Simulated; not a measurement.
## ZrB2 (P6/mmm): electron–phonon coupling and resistivity

How good a conductor is ZrB2 (P6/mmm) when only phonons scatter, and how much computing does the answer need?

Method: DFT PBE, scalar-relativistic, plane waves, PAW; PAW set soft_1.

### Step 1. The starting structure

The structure is hexagonal, space group P6/mmm (No. 191). Conventional cell: a = 3.170 Å, b = 3.170 Å, c = 3.533 Å, α = 90.00°, β = 90.00°, γ = 120.00°. Nearest to Zr lie 12 B at 2.54 Å. Nearest to B lie 3 B at 1.83 Å and 6 Zr at 2.54 Å. Farther neighbours are not listed.

As a file:

```cif
data_structure
_symmetry_space_group_name_H-M 'P 1'
_symmetry_Int_Tables_number 1
_cell_length_a 3.1700
_cell_length_b 3.1700
_cell_length_c 3.5330
_cell_angle_alpha 90.000
_cell_angle_beta 90.000
_cell_angle_gamma 120.000
_cell_volume 30.75
loop_
_atom_site_label
_atom_site_type_symbol
_atom_site_fract_x
_atom_site_fract_y
_atom_site_fract_z
_atom_site_occupancy
Zr1 Zr 0.00000 0.00000 0.00000 1
B2 B 0.33333 0.66667 0.50000 1
B3 B 0.66667 0.33333 0.50000 1
```

### Step 2. Relaxing cell and atoms

Lattice constant and positions set the bands and the force constants, so the cell is relaxed first.

Input file input.yaml:

```yaml
crystal:
  lattice:
    - [3.17, 0.0, 0.0]
    - [-1.585, 2.74530053, 0.0]
    - [0.0, 0.0, 3.533]
  atoms:
    - { symbol: Zr, position: [0.0, 0.0, 0.0] }
    - { symbol: B, position: [0.3333333333, 0.6666666667, 0.5] }
    - { symbol: B, position: [0.6666666667, 0.3333333333, 0.5] }
kpoints:
  mp_grid: { grid: [12, 12, 8] }
hamiltonian:
  xc: pbe
  pseudopotentials: { kind: paw, paw: { folder: soft_1 } }
scf:
  occupations: { method: gaussian, width: 0.1 }
output:
  forces: true
  stress: true
  eigenvalues: true
relax:
  adjacent_minimum: "off"
  f_tol: 0.005
  max_steps: 80
  cell: { stress_tol: 0.05 }
```

Run with:

```
$ dft run input.yaml --threads 16 --pin off --max-ram 92160MiB --backend cuda --events-out ev --progress --plain --runs-dir out --max-vram 78GiB
```

Numbers of over 12 decimals in the logs are rounded to 6 here.

The program printed:

```text
Engine: dft, aarch64-unknown-linux-gnu
Pseudopotentials: kind: paw
Pseudopotential: Zr, paw, valence charge 12, recommended cutoff 420 eV (normal), soft_1/Zr.paw
Pseudopotential: B, paw, valence charge 3, recommended cutoff 420 eV (normal), soft_1/B.paw
Functional definition: PBE
  parameter kappa = 0.804
  parameter beta = 0.066725
  exchange = pbe_x(kappa = kappa, mu = beta*pi^2/3)
  correlation = pbe_c(beta = beta)
[...]
Crystal: 3 atoms, lattice volume = 30.746 Å³
Basis set: ecut = 420 eV, 575 PW (Γ), exchange–correlation on 48×48×48 points (8 copies of the dense FFT grid, shifted against one another)
Bands: 13, of which v1, the nominal top of the filled ones, is band 9 counted from 1 (8 counted from 0)
Symmetry: 24 space group operations
Space group: P6/mmm (ITA 191), of the structure as read, at distance tolerance 3.1e-5 Å
k-points: 95 of 1152
Non-local potential: Zr, projectors of the file, l = 0: 3, l = 1: 2, l = 2: 2, l = 3: 1
Non-local potential: B, projectors of the file, l = 0: 2, l = 1: 2, l = 2: 1
PAW form: soft (Blöchl's): semilocal exchange-correlation on the pseudo side does not see the compensation charge
PAW one-centre angular grid: Zr, 590 points (default); XC on 64 Gauss nodes
PAW one-centre angular grid: B, 110 points (default); XC on 64 Gauss nodes
Initial density: superposition of atomic densities (chi_scale 0.1, normalization cell, long waves kept (reshape's long-wave potential 0.00 eV rms))
Initial wavefunctions: pseudopotential atomic-orbital guess
[...]
Functional: x = pbe(κ = 0.804, μ = 0.219515), c = pbe(β = 0.066725)
SCF iter   1: F=—  HF=-4499.315523 eV  |F-HF|=—  |Δ(HF+E_count)|=         —  Δρ=5.69e-2  dr2=1.86e0  ethr=3.10e-3  ⟨swp⟩=5.0  Hψ=6099  notcnv=0
preconditioner: auto → none  [insulator: Δε(μ)=0.306 eV  Ē_g=17.015 eV  σ=0.100 eV  W_gap=0.66  n_scr=8 (ndim 8)  ℏωp=26.8 eV  f_vac=0.000  D(μ)=0.24/eV (n_scr^D=0)  ε∞_Penn≈3.5]
SCF iter   2: F=—  HF=-4498.851691 eV  |F-HF|=—  |Δ(HF+E_count)|=   4.64e-1  Δρ=2.65e-2  dr2=3.82e-1  ethr=3.10e-3  ⟨swp⟩=2.9  Hψ=3148  notcnv=0
[...]
SCF iter   7: F=-4498.750743 eV  HF=-4498.750743 eV  |F-HF|=1.17e-9  |Δ(HF+E_count)|=   1.84e-8  Δρ=4.04e-6  dr2=3.29e-9  ethr=5.56e-10  ⟨swp⟩=5.0  Hψ=6794  notcnv=0
SCF 1 converged in 7 iterations: F = -4498.750743 eV  dr2 = 3.29e-9
  greatest PAW one-centre occupation: 0.997 electrons in one spin orbital (limit 2), on the Zr atom at site 0 (counted from 0), in its partial waves of l = 0
relax step   1: F+E_penalty+E_count = -4498.75074262 eV  Δ(F+E_penalty+E_count) = +0.000e0 eV  max|allowed force component| = 2.467e-17 eV/Å  Δτ_max = 0.0000 Å  P = +0.760 GPa  Ω = 30.746 Å³  (7 SCF iters, dr2 threshold 1.00e-7 eV, accepted)
[...]
Crystal: 3 atoms, lattice volume = 30.937 Å³
[...]
iter 1 solved again at ethr=8.75e-7 eV; its pass at ethr=3.10e-3 eV (dr2=1.57e-4 eV) is discarded
SCF iter   1: F=—  HF=-4498.750744 eV  |F-HF|=—  |Δ(HF+E_count)|=         —  Δρ=6.68e-4  dr2=2.00e-4  ethr=8.75e-7  ⟨swp⟩=2.1  Hψ=8270  notcnv=0
preconditioner: auto → none  [insulator: Δε(μ)=0.156 eV  Ē_g=8.797 eV  σ=0.100 eV  W_gap=0.55  n_scr=8 (ndim 8)  ℏωp=21.1 eV  f_vac=0.000  D(μ)=0.15/eV (n_scr^D=0)  ε∞_Penn≈6.8]
SCF iter   2: F=—  HF=-4498.750705 eV  |F-HF|=—  |Δ(HF+E_count)|=   3.98e-5  Δρ=2.36e-4  dr2=1.35e-5  ethr=8.75e-7  ⟨swp⟩=2.6  Hψ=1889  notcnv=0
[...]
SCF iter   6: F=-4498.750702 eV  HF=-4498.750702 eV  |F-HF|=9.09e-13  |Δ(HF+E_count)|=  1.82e-11  Δρ=7.86e-8  dr2=7.98e-13  ethr=1.00e-12  ⟨swp⟩=1.2  Hψ=4573  notcnv=0
SCF 2 converged in 6 iterations: F = -4498.750702 eV  dr2 = 7.98e-13
relax step   2: F+E_penalty+E_count = -4498.75070205 eV  Δ(F+E_penalty+E_count) = +4.057e-5 eV  max|allowed force component| = 1.234e-17 eV/Å  Δτ_max = 0.0000 Å  P = -0.625 GPa  Ω = 30.937 Å³  energy of the carried Pulay correction = -1.185e-4 eV  (6 SCF iters, dr2 threshold 3.00e-7 eV, accepted)
[...]
Crystal: 3 atoms, lattice volume = 30.849 Å³
[...]
iter 1 solved again at ethr=1.75e-7 eV; its pass at ethr=3.10e-3 eV (dr2=3.16e-5 eV) is discarded
[...]
SCF iter   6: F=-4498.751167 eV  HF=-4498.751167 eV  |F-HF|=0.00e0  |Δ(HF+E_count)|=  1.82e-12  Δρ=4.79e-8  dr2=3.18e-13  ethr=1.00e-12  ⟨swp⟩=1.1  Hψ=3841  notcnv=0
SCF 3 converged in 6 iterations: F = -4498.751167 eV  dr2 = 3.18e-13
relax step   3: F+E_penalty+E_count = -4498.75116710 eV  Δ(F+E_penalty+E_count) = -4.650e-4 eV  max|allowed force component| = 1.789e-16 eV/Å  Δτ_max = 0.0000 Å  P = +0.000 GPa  Ω = 30.849 Å³  energy of the carried Pulay correction = -6.425e-5 eV  (6 SCF iters, dr2 threshold 3.00e-7 eV, accepted)
[...]
iter 1 solved again at ethr=9.42e-8 eV; its pass at ethr=3.10e-3 eV (dr2=1.70e-5 eV) is discarded
SCF iter   1: F=—  HF=-4498.751216 eV  |F-HF|=—  |Δ(HF+E_count)|=         —  Δρ=8.37e-6  dr2=2.34e-9  ethr=9.42e-8  ⟨swp⟩=3.1  Hψ=9684  notcnv=0
eigensolver tolerance schedule: the retry pair's looser diagonalisation over-reported the residual by 7240.61 of it (diagonalisation noise at 0.28 of the residual, at the tolerance the schedule requests for it); recorded, not acted on — ethr = c·dr2/N_el stays at c = 1.0e-1
[...]
SCF iter   2: F=—  HF=-4498.751236 eV  |F-HF|=—  |Δ(HF+E_count)|=   2.08e-5  Δρ=4.41e-6  dr2=6.32e-10  ethr=1.30e-11  ⟨swp⟩=2.9  Hψ=2396  notcnv=0
iter 3 did not close the SCF: its close was put off for the readings that it lacked (scf_convergence_deferred on its scf_iter line)
SCF iter   3: F=-4498.751236 eV  HF=-4498.751236 eV  |F-HF|=1.82e-12  |Δ(HF+E_count)|=   3.99e-9  Δρ=4.31e-7  dr2=1.77e-11  ethr=3.51e-12  ⟨swp⟩=2.0  Hψ=1733  notcnv=0
iter 4 did not close the SCF: its close was put off for the readings that it lacked (scf_convergence_deferred on its scf_iter line)
SCF iter   4: F=-4498.751236 eV  HF=-4498.751236 eV  |F-HF|=9.09e-13  |Δ(HF+E_count)|=  4.55e-12  Δρ=1.77e-7  dr2=1.28e-12  ethr=1.00e-12  ⟨swp⟩=1.0  Hψ=1235  notcnv=0
[...]
iter 6 did not close the SCF: its close was put off for the readings that it lacked (scf_convergence_deferred on its scf_iter line)
SCF iter   6: F=-4498.751236 eV  HF=-4498.751236 eV  |F-HF|=9.09e-13  |Δ(HF+E_count)|=  9.09e-13  Δρ=5.84e-9  dr2=1.18e-15  ethr=1.00e-12  ⟨swp⟩=1.0  Hψ=1235  notcnv=0
SCF iter   7: F=-4498.751236 eV  HF=-4498.751236 eV  |F-HF|=0.00e0  |Δ(HF+E_count)|=    0.00e0  Δρ=8.94e-10  dr2=6.19e-17  ethr=1.00e-12  ⟨swp⟩=2.1  Hψ=3691  notcnv=0
SCF 4 converged in 7 iterations: F = -4498.751236 eV  dr2 = 6.19e-17
relax step   4: F+E_penalty+E_count = -4498.75123650 eV  Δ(F+E_penalty+E_count) = -6.939e-5 eV  max|allowed force component| = 1.295e-16 eV/Å  Δτ_max = 0.0000 Å  P = +0.003 GPa  Ω = 30.849 Å³  stress off target by 8.84e-3 GPa  SCF on the basis re-selected at this cell (its energy is not comparable with the rows above)  (7 SCF iters)
basis re-selected at this cell: Δ(F+E_penalty+E_count) = -6.939e-5 eV, ΔP = +0.003 GPa vs the last step (what re-selecting the basis moved, of the pressure what is left beyond the Pulay correction that the steps carried, after the strain that the cell walked since its last selection, with what the two solves' SCF thresholds leave and, on support functions, any second-order correction that the steps lacked; it is no m [...]
SCF converged after 7 iterations
Free energy (F): -4498.751236 eV
Harris-Foulkes:  -4498.751236 eV  (|F-HF|=0.00e0)
Internal energy: -4498.750520 eV  (E = F + TS)
E sigma→0 (E₀):  -4498.750878 eV
Entropy (-TS):   -0.000717 eV (-0.239 meV/atom)
Fermi energy:    15.623565 eV
--- Per-component energies (eV) ---
  E_band       = -26.928136
  E_kinetic    = 418.155537
  E_local      = -529.602408  (includes V_loc(G=0)·N_el)
  E_nonlocal   = 89.292035
  E_hartree    = 179.137745
  E_xc         = -222.868216
  E_vxc        = -263.509649  (∫ρ·V_xc dr)
  E_paw        = -3120.182214  (= ΣΔE_a)
  E_vpaw       = -99.539130  (= ΣTr[D̂ρ^β])
  E_aug_tail   = -0.000011  (compensation charges beyond the density's cutoff)
  E_ewald      = -1312.682988
  E_smearing   = -0.000717  (= −TS)
  E_closure    = 0.000000  (closes the sum)
  Σ components = -4498.751236   (vs F -4498.751236, Δ=0.00e0)
--- Forces (eV/Å), atoms counted from 1 ---
  atom   1  Zr     0.00000000     0.00000000    -0.00000000
  atom   2  B     -0.00000000     0.00000000    -0.00000000
  atom   3  B      0.00000000    -0.00000000     0.00000000
  max |Σ_I F_I| component: 9.25e-17 eV/Å
--- Stress (GPa, compression-positive) ---
        0.008842      -0.000000      -0.000000
       -0.000000       0.008842      -0.000000
       -0.000000      -0.000000      -0.007516
  P = ⅓ Tr σ = 0.0034 GPa (0.034 kbar)
--- Band table (eV; the first three rows and the last of 95) ---
  k-point 0: bands = [... 5 lower, 13.1033, 13.1033, 13.1176, 13.3296, 19.0872, 19.0872, 19.8298, 19.8298]
  k-point 1: bands = [... 5 lower, 11.8781, 13.2486, 13.2486, 14.4981, 18.1393, 18.1393, 19.3735, 19.3735]
  k-point 2: bands = [... 5 lower, 10.5072, 13.6714, 13.6714, 15.7526, 17.0233, 17.0233, 18.3058, 18.3058]
  k-point 94: bands = [... 5 lower, 6.9786, 10.7698, 13.0354, 13.0354, 19.7423, 21.6741, 21.6741, 22.2221]
--- Relaxed structure (3 steps of the walk, 3 accepted, 1 SCFs on fresh bases) ---
  F+E_penalty+E_count = -4498.75123650 eV   max|allowed force component| = 1.295e-16 eV/Å   (the final SCF, on the basis selected at the relaxed cell)
  cell:  # Å, volume = 30.8495 Å³
    - [3.169837, 0.0, 0.0]
    - [-1.584918, 2.745159, 0.0]
    - [0.0, 0.0, 3.545219]
  atoms:
    - { symbol: Zr, position: [0, 0, 0.0] }
    - { symbol: B, position: [0.333333, 0.666667, 0.500000] }
    - { symbol: B, position: [0.666667, 0.333333, 0.500000] }
```

Elapsed: 2.7 s, on 1 × NVIDIA GB200 with 16 threads of Arm Neoverse V2, shared host; peak memory 1 GiB; 7.9 s of CPU time.

The steps of the relaxation:

| step | energy less that of the first step (eV) | largest force component (eV/Å) | pressure (GPa) | volume (Å³) |
| --- | --- | --- | --- | --- |
| 1 | 0.0000 | 0.0000 | 0.76 | 30.75 |
| 2 | 0.0000 | 0.0000 | -0.63 | 30.94 |
| 3 | -0.0004 | 0.0000 | 0.00 | 30.85 |
| 4* | -0.0005 | 0.0000 | 0.00 | 30.85 |

Relaxation steps marked * repeat the geometry before them on a plane-wave basis chosen anew for their cell, so energy and pressure can jump there.

The run keeps the 24 symmetry operations that it works with, so distortions that break them were not tested.

| conventional cell, symmetrised | before | after | change |
| --- | --- | --- | --- |
| a (Å) | 3.170 | 3.170 | -0.0 % |
| b (Å) | 3.170 | 3.170 | -0.0 % |
| c (Å) | 3.533 | 3.545 | +0.3 % |
| volume (Å³/atom) | 10.25 | 10.28 | +0.3 % |

Final coordinates:

```
Zr B
1.0
     3.16984    0.00000    0.00000
    -1.58492    2.74516    0.00000
     0.00000    0.00000    3.54522
Zr B
1 2
Direct
  0.00000 0.00000 0.00000
  0.33333 0.66667 0.50000
  0.66667 0.33333 0.50000
```

This step gave:

| Quantity | Value |
| --- | --- |
| pressure | 0.003389 GPa |
| volume per atom | 10.28 Å³/atom |
| metallic on mesh | yes |
| gap on the k-mesh | 0 eV |

The largest force is now zero by symmetry and the largest stress component 0.0088 GPa.

### Step 3. Relaxing tightly for phonons

No force is left; the cell is relaxed once more with another smearing and tight thresholds.

input.yaml, the sections that differ from step 2:

```yaml
crystal:
  lattice:
    - [3.1698365447, 0.0, 0.0]
    - [-1.5849182723, 2.7451589735, 0.0]
    - [0.0, 0.0, 3.545219237]
  atoms:
    - { symbol: Zr, position: [0.0, 0.0, 0.0] }
    - { symbol: B, position: [0.3333333333, 0.6666666667, 0.5] }
    - { symbol: B, position: [0.6666666667, 0.3333333333, 0.5] }
kpoints:
  mp_grid: { grid: [9, 9, 8] }
scf:
  occupations: { method: methfessel_paxton, width: 0.2 }
relax:
  adjacent_minimum: "off"
  f_tol: 0.001
  max_steps: 60
  cell: { stress_tol: 0.01 }
# hamiltonian, output: as in step 2
```

The program printed:

```text
[the first part of the log is left out]
  E_vxc        = -263.494741  (∫ρ·V_xc dr)
  E_paw        = -3120.186476  (= ΣΔE_a)
  E_vpaw       = -99.544812  (= ΣTr[D̂ρ^β])
  E_aug_tail   = -0.000011  (compensation charges beyond the density's cutoff)
  E_ewald      = -1312.575111
  E_smearing   = -0.001666  (= −TS)
  E_closure    = -0.000000  (closes the sum)
  Σ components = -4498.735751   (vs F -4498.735751, Δ=0.00e0)
[...]
--- Stress (GPa, compression-positive) ---
        0.003394       0.000000      -0.000000
        0.000000       0.003394      -0.000000
       -0.000000      -0.000000      -0.000578
  P = ⅓ Tr σ = 0.0021 GPa (0.021 kbar)
--- Band table (eV; the first three rows and the last of 60) ---
[...]
--- Relaxed structure (4 steps of the walk, 4 accepted, 1 SCFs on fresh bases) ---
[...]
cell:  # Å, volume = 30.8580 Å³
    - [3.171548, -2.8883110326533395e-11, 0]
    - [-1.585774, 2.746641, 0]
    - [0, 0, 3.542379]
  atoms:
    - { symbol: Zr, position: [0, 0, 0] }
    - { symbol: B, position: [0.333333, 0.666667, 0.5] }
    - { symbol: B, position: [0.666667, 0.333333, 0.5] }
```

It took 2.8 s on 1 × NVIDIA GB200 with 16 threads; peak memory 1 GiB.

Little changed from the start: no atom moved by 0.005 Å and no cell edge by 0.1 %.

This step gave:

```
pressure        : 0.002070 GPa
volume per atom : 10.29 Å³/atom
```

The largest force is now zero by symmetry and the largest stress component 0.0034 GPa, small enough for phonons.

(Part 1 of 3 ends here.)

[Logs are printed without paths, hosts, clocks, repeated set-up lines and the standing remarks that a program may print on its own settings, such as how far it seeks lower states.]

[Hosts, paths, dates, database ids (printed as entryN), source tags and the programs' standing remarks are cut or masked in the printed files.]
